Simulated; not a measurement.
**Nb(100) / 3 layers CaO / Nb(100) under bias**

Wanted: I(V), the biased transmission and the potential profile of Nb(100) / 3 layers CaO / Nb(100).

Calculated with an electronic-structure code; plane-wave DFT, PBE+D3(BJ), PAW files; relaxation of a short slab with its lowest layers held; PAW set soft_1, in the first sound run; inputs show where later runs differ.

## (1) The starting structure

The cell holds 14 atoms: 8 Nb, 3 O and 3 Ca. Its edges and angles: a = 3.306 Å, b = 3.306 Å, c = 34.492 Å, α = 90.0°, β = 90.0°, γ = 90.0°. It derives from CaO and Nb. Vacuum lies along c.

## (2) Relaxation of a short slab

The distances at the junction aren't known in advance. A short slab of four layers a side finds them cheaply; its lowest layers are held. D3(BJ) dispersion is added in case the barrier binds weakly; it also acts between the metal's atoms, where it tends to overbind.

The input, input.yaml:

```yaml
crystal:
  lattice:
    - [3.3063, 0.0, 0.0]
    - [0.0, 3.3063, 0.0]
    - [0.0, 0.0, 34.4923339384]
  atoms:
    - { symbol: Nb, position: [0.5, 0.5, 0.1739516964] }
    - { symbol: Nb, position: [0.0, 0.0, 0.2218797375] }
    - { symbol: Nb, position: [0.5, 0.5, 0.2698077786] }
    - { symbol: Nb, position: [0.0, 0.0, 0.3177358198] }
    - { symbol: O, position: [0.0, 0.0, 0.3847556364] }
    - { symbol: Ca, position: [0.5, 0.5, 0.3847556364] }
    - { symbol: O, position: [0.5, 0.5, 0.4565120759] }
    - { symbol: Ca, position: [0.0, 0.0, 0.4565120759] }
    - { symbol: O, position: [0.0, 0.0, 0.5282685154] }
    - { symbol: Ca, position: [0.5, 0.5, 0.5282685154] }
    - { symbol: Nb, position: [0.0, 0.0, 0.595288332] }
    - { symbol: Nb, position: [0.5, 0.5, 0.6432163732] }
    - { symbol: Nb, position: [0.0, 0.0, 0.6911444143] }
    - { symbol: Nb, position: [0.5, 0.5, 0.7390724555] }
kpoints:
  mp_grid: { grid: [8, 8, 1] }
hamiltonian:
  xc: pbe
  dispersion: d3bj
  pseudopotentials: { kind: paw, paw: { folder: soft_1 } }
scf:
  occupations: { method: fermi_dirac, width: 0.1 }
relax:
  f_tol: 0.03
  max_steps: 80
  constraints: [{ sites: [0, 1] }]
output:
  write_potential: true
  write_density: true
  volumetric_format: npy
```

Command:

```bash
$ dft run input.yaml --threads 4 --pin off --max-ram 15360MiB --backend cpu --events-out ev --progress --plain --runs-dir out
```

Numbers of over 12 decimals in the logs are rounded to 6 here.

Output:

```text
Warning: crystal.symmetry: narrowed to the stabiliser of the relax constraints — unitary ops 16 → 8; lowered at sites 0, 1, 12, 13 (the operations that carried what is held of a site onto what its image site leaves free; the constrained walk keeps no symmetry that its constraints do not admit)
Engine: dft, aarch64-unknown-linux-gnu
Pseudopotentials: kind: paw
Pseudopotential: Nb, paw, valence charge 13, recommended cutoff 420 eV (normal), soft_1/Nb.paw
Pseudopotential: O, paw, valence charge 6, recommended cutoff 420 eV (normal), soft_1/O.paw
Pseudopotential: Ca, paw, valence charge 10, recommended cutoff 420 eV (normal), soft_1/Ca.paw
Functional definition: PBE
  parameter kappa = 0.804
  parameter beta = 0.066725
  exchange = pbe_x(kappa = kappa, mu = beta*pi^2/3)
  correlation = pbe_c(beta = beta)
Crystal: 14 atoms, lattice volume = 377.057 Å³
Basis set: ecut = 420 eV, 7427 PW (Γ), exchange–correlation on 48×48×480 points (8 copies of the dense FFT grid, shifted against one another)
Bands: 92, of which v1, the nominal top of the filled ones, is band 76 counted from 1 (75 counted from 0)
Symmetry: 8 space group operations
k-points: 15 of 64
Non-local potential: Nb, projectors of the file, l = 0: 3, l = 1: 2, l = 2: 2, l = 3: 1
Non-local potential: O, projectors of the file, l = 0: 2, l = 1: 2, l = 2: 1
Non-local potential: Ca, projectors of the file, l = 0: 3, l = 1: 2, l = 2: 2
PAW form: soft (Blöchl's): semilocal exchange-correlation on the pseudo side does not see the compensation charge
PAW one-centre angular grid: Nb, 590 points (default); XC on 64 Gauss nodes
PAW one-centre angular grid: O, 110 points (default); XC on 64 Gauss nodes
PAW one-centre angular grid: Ca, 110 points (default); XC on 64 Gauss nodes
Initial density: superposition of atomic densities (neutral atoms: chi_scale 0, normalization atom)
Initial wavefunctions: pseudopotential atomic-orbital guess
Functional: x = pbe(κ = 0.804, μ = 0.219515), c = pbe(β = 0.066725)
SCF iter   1: F=—  HF=-43597.197944 eV  |F-HF|=—  |Δ(HF+E_count)|=         —  Δρ=9.39e-2  dr2=2.13e2  ethr=3.10e-3  ⟨swp⟩=16.1  Hψ=8555  notcnv=0
preconditioner: auto → LDOS  [metal: Δε(μ)=0.005 eV  Ē_g=5.566 eV  σ=0.100 eV  W_gap=0.01  n_scr=84 (ndim 8)  ℏωp=14.6 eV  f_vac=0.330  D(μ)=10.55/eV (n_scr^D=76)  β→1.0]
SCF iter   2: F=—  HF=-43605.305930 eV  |F-HF|=—  |Δ(HF+E_count)|=    8.11e0  Δρ=1.33e-1  dr2=1.37e3  ethr=3.10e-3  ⟨swp⟩=15.9  Hψ=12279  notcnv=0  defer=13  recentre
SCF iter   3: F=—  HF=-43585.471721 eV  |F-HF|=—  |Δ(HF+E_count)|=    1.98e1  Δρ=4.43e-2  dr2=7.13e1  ethr=3.10e-3  ⟨swp⟩=13.9  Hψ=7790  notcnv=0  defer=7
SCF iter   4: F=—  HF=-43582.813935 eV  |F-HF|=—  |Δ(HF+E_count)|=    2.66e0  Δρ=1.80e-2  dr2=4.31e0  ethr=3.10e-3  ⟨swp⟩=6.7  Hψ=3298  notcnv=0  defer=15
SCF iter   5: F=—  HF=-43582.241305 eV  |F-HF|=—  |Δ(HF+E_count)|=   5.73e-1  Δρ=7.80e-3  dr2=7.91e-1  ethr=2.84e-3  ⟨swp⟩=4.0  Hψ=2441  notcnv=0  defer=2
SCF iter   6: F=—  HF=-43582.178364 eV  |F-HF|=—  |Δ(HF+E_count)|=   6.29e-2  Δρ=9.50e-3  dr2=4.83e-1  ethr=5.20e-4  ⟨swp⟩=4.2  Hψ=2558  notcnv=0  defer=3
SCF iter   7: F=—  HF=-43582.143678 eV  |F-HF|=—  |Δ(HF+E_count)|=   3.47e-2  Δρ=2.18e-3  dr2=3.10e-1  ethr=3.18e-4  ⟨swp⟩=3.1  Hψ=2247  notcnv=0  defer=2
SCF iter   8: F=—  HF=-43582.115119 eV  |F-HF|=—  |Δ(HF+E_count)|=   2.86e-2  Δρ=6.90e-4  dr2=1.98e-2  ethr=2.04e-4  ⟨swp⟩=2.1  Hψ=1659  notcnv=0  defer=1
SCF iter   9: F=—  HF=-43582.111993 eV  |F-HF|=—  |Δ(HF+E_count)|=   3.13e-3  Δρ=3.03e-4  dr2=1.09e-3  ethr=1.30e-5  ⟨swp⟩=2.6  Hψ=1848  notcnv=0
SCF iter  10: F=—  HF=-43582.112286 eV  |F-HF|=—  |Δ(HF+E_count)|=   2.93e-4  Δρ=1.33e-4  dr2=2.08e-4  ethr=7.16e-7  ⟨swp⟩=2.5  Hψ=1902  notcnv=0
SCF iter  11: F=-43582.112302 eV  HF=-43582.112310 eV  |F-HF|=7.90e-6  |Δ(HF+E_count)|=   2.37e-5  Δρ=3.90e-5  dr2=1.59e-5  ethr=1.48e-8  ⟨swp⟩=13.2  Hψ=13791  notcnv=0
SCF 1 converged in 11 iterations: F = -43582.112302 eV  dr2 = 1.59e-5
  Residual-converged pass: ⟨swp⟩=1.1  Hψ=1442  notcnv=0  max |occ|·‖R‖ = 7.0e-9 eV (tolerance 1.0e-8 eV)  dr2=1.59e-5  dr2_onsite=1.55e-7  max |Δocc| = 4.1e-11
  greatest PAW one-centre occupation: 0.998 electrons in one spin orbital (limit 2), on the Nb atom at site 12 (counted from 0), in its partial waves of l = 0
relax step   1: F+E_penalty+E_count = -43582.11230188 eV  Δ(F+E_penalty+E_count) = +0.000e0 eV  max|allowed force component| = 9.312e-1 eV/Å  Δτ_max = 0.0000 Å  (11 SCF iters, dr2 threshold 2.25e-5 eV, accepted)
Initial density: handed on by an earlier stage of this run
Initial wavefunctions: those handed on with the density
iter 1 solved again at ethr=2.12e-3 eV; its pass at ethr=3.10e-3 eV (dr2=3.22e0 eV) is discarded
SCF iter   1: F=—  HF=-43582.366783 eV  |F-HF|=—  |Δ(HF+E_count)|=         —  Δρ=1.03e-2  dr2=3.17e0  ethr=2.12e-3  ⟨swp⟩=1.2  Hψ=5060  notcnv=0  defer=1
preconditioner: auto → LDOS  [metal: Δε(μ)=0.009 eV  Ē_g=5.626 eV  σ=0.100 eV  W_gap=0.02  n_scr=84 (ndim 8)  ℏωp=15.3 eV  f_vac=0.337  D(μ)=15.14/eV (n_scr^D=124)  β→1.0]
SCF iter   2: F=—  HF=-43582.274393 eV  |F-HF|=—  |Δ(HF+E_count)|=   9.24e-2  Δρ=3.93e-3  dr2=9.37e-2  ethr=2.09e-3  ⟨swp⟩=3.3  Hψ=1850  notcnv=0  defer=2
SCF iter   3: F=—  HF=-43582.265181 eV  |F-HF|=—  |Δ(HF+E_count)|=   9.21e-3  Δρ=1.71e-3  dr2=2.76e-2  ethr=6.17e-5  ⟨swp⟩=2.2  Hψ=2887  notcnv=0  defer=1
SCF iter   4: F=—  HF=-43582.262853 eV  |F-HF|=—  |Δ(HF+E_count)|=   2.33e-3  Δρ=7.74e-4  dr2=6.49e-3  ethr=1.82e-5  ⟨swp⟩=2.0  Hψ=1814  notcnv=0  defer=1
SCF iter   5: F=—  HF=-43582.262664 eV  |F-HF|=—  |Δ(HF+E_count)|=   1.89e-4  Δρ=5.77e-4  dr2=1.63e-3  ethr=4.27e-6  ⟨swp⟩=2.1  Hψ=1687  notcnv=0  defer=1
SCF iter   6: F=—  HF=-43582.262433 eV  |F-HF|=—  |Δ(HF+E_count)|=   2.31e-4  Δρ=1.53e-4  dr2=2.01e-4  ethr=1.07e-6  ⟨swp⟩=2.8  Hψ=1890  notcnv=0  defer=1
SCF iter   7: F=-43582.262394 eV  HF=-43582.262421 eV  |F-HF|=2.70e-5  |Δ(HF+E_count)|=   1.15e-5  Δρ=6.15e-5  dr2=4.15e-5  ethr=3.57e-8  ⟨swp⟩=12.1  Hψ=13085  notcnv=0
SCF 2 converged in 7 iterations: F = -43582.262394 eV  dr2 = 4.15e-5
  greatest PAW one-centre occupation: 0.998 electrons in one spin orbital (limit 2), on the Nb atom at site 1 (counted from 0), in its partial waves of l = 0
relax step   2: F+E_penalty+E_count = -43582.26239414 eV  Δ(F+E_penalty+E_count) = -1.501e-1 eV  max|allowed force component| = 2.123e-1 eV/Å  Δτ_max = 0.1948 Å  (7 SCF iters, dr2 threshold 5.42e-5 eV, accepted)
SCF iter   1: F=—  HF=-43582.602353 eV  |F-HF|=—  |Δ(HF+E_count)|=         —  Δρ=1.62e-2  dr2=1.25e1  ethr=3.10e-3  ⟨swp⟩=6.6  Hψ=3828  notcnv=0
preconditioner: auto → LDOS  [metal: Δε(μ)=0.034 eV  Ē_g=5.729 eV  σ=0.100 eV  W_gap=0.08  n_scr=84 (ndim 8)  ℏωp=15.3 eV  f_vac=0.345  D(μ)=14.70/eV (n_scr^D=112)  β→1.0]
SCF iter   2: F=—  HF=-43582.367833 eV  |F-HF|=—  |Δ(HF+E_count)|=   2.35e-1  Δρ=5.50e-3  dr2=1.56e0  ethr=3.10e-3  ⟨swp⟩=2.3  Hψ=1709  notcnv=0
SCF iter   3: F=—  HF=-43582.345694 eV  |F-HF|=—  |Δ(HF+E_count)|=   2.21e-2  Δρ=2.51e-3  dr2=8.39e-2  ethr=1.03e-3  ⟨swp⟩=2.0  Hψ=1517  notcnv=0  defer=1
SCF iter   4: F=—  HF=-43582.342742 eV  |F-HF|=—  |Δ(HF+E_count)|=   2.95e-3  Δρ=2.01e-3  dr2=1.73e-2  ethr=5.52e-5  ⟨swp⟩=2.0  Hψ=1873  notcnv=0  defer=1
SCF iter   5: F=—  HF=-43582.340021 eV  |F-HF|=—  |Δ(HF+E_count)|=   2.72e-3  Δρ=6.87e-4  dr2=3.72e-3  ethr=1.14e-5  ⟨swp⟩=2.5  Hψ=1957  notcnv=0  defer=1
SCF iter   6: F=—  HF=-43582.339631 eV  |F-HF|=—  |Δ(HF+E_count)|=   3.91e-4  Δρ=1.89e-4  dr2=7.15e-4  ethr=2.45e-6  ⟨swp⟩=2.1  Hψ=1788  notcnv=0  defer=1
SCF iter   7: F=—  HF=-43582.339902 eV  |F-HF|=—  |Δ(HF+E_count)|=   2.72e-4  Δρ=9.09e-5  dr2=7.60e-5  ethr=4.71e-7  ⟨swp⟩=2.0  Hψ=1737  notcnv=0  defer=1
SCF iter   8: F=—  HF=-43582.339894 eV  |F-HF|=—  |Δ(HF+E_count)|=   8.40e-6  Δρ=2.17e-5  dr2=6.31e-6  ethr=5.00e-8  ⟨swp⟩=2.1  Hψ=2019  notcnv=0  defer=1
SCF iter   9: F=-43582.339894 eV  HF=-43582.339894 eV  |F-HF|=1.40e-8  |Δ(HF+E_count)|=   6.84e-7  Δρ=7.66e-6  dr2=4.17e-7  ethr=1.85e-9  ⟨swp⟩=12.2  Hψ=11750  notcnv=0
SCF 3 converged in 9 iterations: F = -43582.339894 eV  dr2 = 4.17e-7
relax step   3: F+E_penalty+E_count = -43582.33989441 eV  Δ(F+E_penalty+E_count) = -7.750e-2 eV  max|allowed force component| = 2.223e-1 eV/Å  Δτ_max = 0.1918 Å  (9 SCF iters, dr2 threshold 2.82e-6 eV, accepted)
[...]
relax step   4: F+E_penalty+E_count = -43582.40454558 eV  Δ(F+E_penalty+E_count) = -6.465e-2 eV  max|allowed force component| = 1.588e-1 eV/Å  Δτ_max = 0.2000 Å  (9 SCF iters, dr2 threshold 3.09e-6 eV, accepted)
[...]
relax step   5: F+E_penalty+E_count = -43582.43599319 eV  Δ(F+E_penalty+E_count) = -3.145e-2 eV  max|allowed force component| = 5.736e-2 eV/Å  Δτ_max = 0.1743 Å  (8 SCF iters, dr2 threshold 1.29e-5 eV, accepted)
[...]
relax step   6: F+E_penalty+E_count = -43582.43654479 eV  Δ(F+E_penalty+E_count) = -5.516e-4 eV  max|allowed force component| = 1.754e-1 eV/Å  Δτ_max = 0.0857 Å  (10 SCF iters, accepted)
[...]
relax step   7: F+E_penalty+E_count = -43582.43910354 eV  Δ(F+E_penalty+E_count) = -2.559e-3 eV  max|allowed force component| = 3.837e-2 eV/Å  Δτ_max = 0.0175 Å  (6 SCF iters, dr2 threshold 4.01e-6 eV, accepted)
SCF iter   1: F=—  HF=-43582.439305 eV  |F-HF|=—  |Δ(HF+E_count)|=         —  Δρ=3.03e-4  dr2=5.48e-3  ethr=3.17e-5  ⟨swp⟩=2.0  Hψ=2288  notcnv=0
preconditioner: auto → LDOS  [metal: Δε(μ)=0.020 eV  Ē_g=5.774 eV  σ=0.100 eV  W_gap=0.05  n_scr=84 (ndim 8)  ℏωp=15.3 eV  f_vac=0.357  D(μ)=14.93/eV (n_scr^D=112)  β→1.0]
SCF iter   2: F=—  HF=-43582.439186 eV  |F-HF|=—  |Δ(HF+E_count)|=   1.19e-4  Δρ=1.48e-4  dr2=2.43e-4  ethr=3.60e-6  ⟨swp⟩=2.0  Hψ=1647  notcnv=0
SCF iter   3: F=—  HF=-43582.439182 eV  |F-HF|=—  |Δ(HF+E_count)|=   3.98e-6  Δρ=1.41e-4  dr2=9.33e-5  ethr=1.60e-7  ⟨swp⟩=2.2  Hψ=1974  notcnv=0
SCF iter   4: F=—  HF=-43582.439248 eV  |F-HF|=—  |Δ(HF+E_count)|=   6.60e-5  Δρ=4.19e-5  dr2=6.83e-6  ethr=6.14e-8  ⟨swp⟩=2.2  Hψ=1980  notcnv=0
SCF iter   5: F=—  HF=-43582.439247 eV  |F-HF|=—  |Δ(HF+E_count)|=   9.10e-7  Δρ=1.28e-5  dr2=1.04e-6  ethr=4.49e-9  ⟨swp⟩=3.0  Hψ=2011  notcnv=0
SCF iter   6: F=—  HF=-43582.439247 eV  |F-HF|=—  |Δ(HF+E_count)|=   7.67e-8  Δρ=4.24e-6  dr2=2.84e-7  ethr=6.85e-10  ⟨swp⟩=2.3  Hψ=1720  notcnv=0
SCF iter   7: F=-43582.439247 eV  HF=-43582.439247 eV  |F-HF|=2.10e-8  |Δ(HF+E_count)|=   4.92e-8  Δρ=1.61e-6  dr2=2.79e-8  ethr=6.58e-11  ⟨swp⟩=10.4  Hψ=9730  notcnv=0
SCF 8 converged in 7 iterations: F = -43582.439247 eV  dr2 = 2.79e-8
relax step   8: F+E_penalty+E_count = -43582.43924741 eV  Δ(F+E_penalty+E_count) = -1.439e-4 eV  max|allowed force component| = 4.990e-3 eV/Å  Δτ_max = 0.0060 Å  (7 SCF iters, accepted)
NSCF: frozen V_eff on 15 k-points
the band table was solved once a step of the walk had ended and its energy, with any forces and stress, was formed, with the checks that follow a solve (6383 applications of the Hamiltonian). They found nothing against the state; the energy, forces and stress were not computed again (output.eigenvalues in the input reference)
WARN: The output density's exchange-correlation potential varies sharply where the density is thin. Do not read a vacuum level from v_tot or v_xc, or from such a field of the output density. On a cell that repeats whose density bears no net charge and no dipole along the vacuum's axis use v_es (v_loc + v_h of the components); under efield.dipole_correction with no amplitude use v_es + v_field, which holds any externa [...]
SCF converged after 7 iterations
Free energy (F): -43582.439247 eV
Harris-Foulkes:  -43582.439247 eV  (|F-HF|=2.10e-8)
Internal energy: -43581.954044 eV  (E = F + TS)
E sigma→0 (E₀):  -43582.196646 eV
Entropy (-TS):   -0.485204 eV (-34.657 meV/atom)
Fermi energy:    7.957645 eV
--- Per-component energies (eV) ---
  E_band       = -2041.286971
  E_kinetic    = 4265.581368
  E_local      = -177149.118147  (includes V_loc(G=0)·N_el)
  E_nonlocal   = 1191.901098
  E_hartree    = 86650.514300
  E_xc         = -1928.274629
  E_vxc        = -2360.903953  (∫ρ·V_xc dr)
  E_paw        = -27742.799765  (= ΣΔE_a)
  E_vpaw       = -1289.790904  (= ΣTr[D̂ρ^β])
  E_aug_tail   = 0.002603  (compensation charges beyond the density's cutoff)
  E_ewald      = 71136.654269
  E_disp       = -6.415141  (pairwise vdW)
  E_smearing   = -0.485204  (= −TS)
  E_closure    = -0.000000  (closes the sum)
  Σ components = -43582.439247   (vs F -43582.439247, Δ=0.00e0)
--- Forces (eV/Å), atoms counted from 1 ---
  atom   1  Nb     0.00000000     0.00000000     0.85935869
  atom   2  Nb     0.00000000     0.00000000    -0.85999729
  atom   3  Nb    -0.00000000     0.00000000    -0.00076536
  atom   4  Nb     0.00000000     0.00000000    -0.00077493
  atom   5  O      0.00000000     0.00000000     0.00118886
  atom   6  Ca     0.00000000     0.00000000    -0.00223861
  atom   7  O      0.00000000     0.00000000     0.00498959
  atom   8  Ca     0.00000000     0.00000000     0.00073765
  atom   9  O      0.00000000     0.00000000     0.00043174
  atom  10  Ca     0.00000000     0.00000000    -0.00196168
  atom  11  Nb    -0.00000000     0.00000000    -0.00029789
  atom  12  Nb     0.00000000     0.00000000    -0.00150206
  atom  13  Nb     0.00000000     0.00000000     0.00041440
  atom  14  Nb     0.00000000     0.00000000     0.00044460
  max |Σ_I F_I| component: 2.77e-5 eV/Å
--- Band table (eV; the first three rows and the last of 15) ---
  k-point 0: bands = [... 72 lower, 8.0786, 8.1104, 8.1104, 8.1811, 8.2188, 8.2188, 8.3773, 8.3773, ... 12 higher]
  k-point 1: bands = [... 72 lower, 7.6797, 7.8566, 7.8631, 7.9762, 8.3856, 8.4414, 8.4925, 8.5050, ... 12 higher]
  k-point 2: bands = [... 72 lower, 7.2761, 7.3254, 7.8470, 7.9568, 8.1111, 8.2733, 8.3075, 8.4406, ... 12 higher]
  k-point 14: bands = [... 72 lower, 7.3186, 7.3186, 7.4640, 7.4640, 8.6174, 8.6174, 9.1549, 9.1549, ... 12 higher]
--- Relaxed structure (8 steps of the walk, 8 accepted, 0 SCFs on fresh bases) ---
  F+E_penalty+E_count = -43582.43924741 eV   max|allowed force component| = 4.990e-3 eV/Å
  atoms:
    - { symbol: Nb, position: [0.500000, 0.500000, 0.173952] }
    - { symbol: Nb, position: [0.0, 0.0, 0.221880] }
    - { symbol: Nb, position: [0.500000, 0.500000, 0.268833] }
    - { symbol: Nb, position: [0, 0.0, 0.312717] }
    - { symbol: O, position: [0, 0.0, 0.376997] }
    - { symbol: Ca, position: [0.500000, 0.500000, 0.377042] }
    - { symbol: O, position: [0.500000, 0.500000, 0.447115] }
    - { symbol: Ca, position: [0, 0.0, 0.446991] }
    - { symbol: O, position: [0, 0.0, 0.517317] }
    - { symbol: Ca, position: [0.500000, 0.500000, 0.517013] }
    - { symbol: Nb, position: [0, 0.0, 0.581299] }
    - { symbol: Nb, position: [0.500000, 0.500000, 0.624577] }
    - { symbol: Nb, position: [0, 0.0, 0.672832] }
    - { symbol: Nb, position: [0.500000, 0.500000, 0.715091] }
```

Wall time 2.3 min (4 threads of Arm Neoverse V1, shared host); peak memory 1.1 GiB; 8.8 min of CPU time.

The steps of the relaxation:

```tsv
step	energy less that of the first step (eV)	largest force component (eV/Å)
1	0.0000	0.9312
2	-0.1501	0.2123
3	-0.2276	0.2223
4	-0.2922	0.1588
5	-0.3237	0.0574
6	-0.3242	0.1754
7	-0.3268	0.0384
8	-0.3269	0.0050
```

The atoms that moved most (Å):

```tsv
atom	dx	dy	dz	length
Nb14	0.000	0.000	-0.827	0.827
Nb12	0.000	0.000	-0.643	0.643
Nb13	0.000	0.000	-0.632	0.632
Nb11	0.000	0.000	-0.483	0.483
Ca10	0.000	0.000	-0.388	0.388
O9	0.000	0.000	-0.378	0.378
Ca8	0.000	0.000	-0.328	0.328
O7	0.000	0.000	-0.324	0.324
```

Numbers from this step:

| Property | Result |
| --- | --- |
| free energy | -43582.4392 eV |
| energy at zero smearing | -43582.1966 eV |
| Fermi energy | 7.958 eV |

The largest force component on a free atom ends at 0.0050 eV/Å, under the tolerance of 0.03, after 8 steps.

[end of part 1 of 2]

[Logs are printed without paths, hosts, clocks, repeated set-up lines and the standing remarks that a program may print on its own settings, such as how far it seeks lower states.]

[Hosts, paths, dates, database ids (printed as entryN), source tags and the programs' standing remarks are cut or masked in the printed files.]
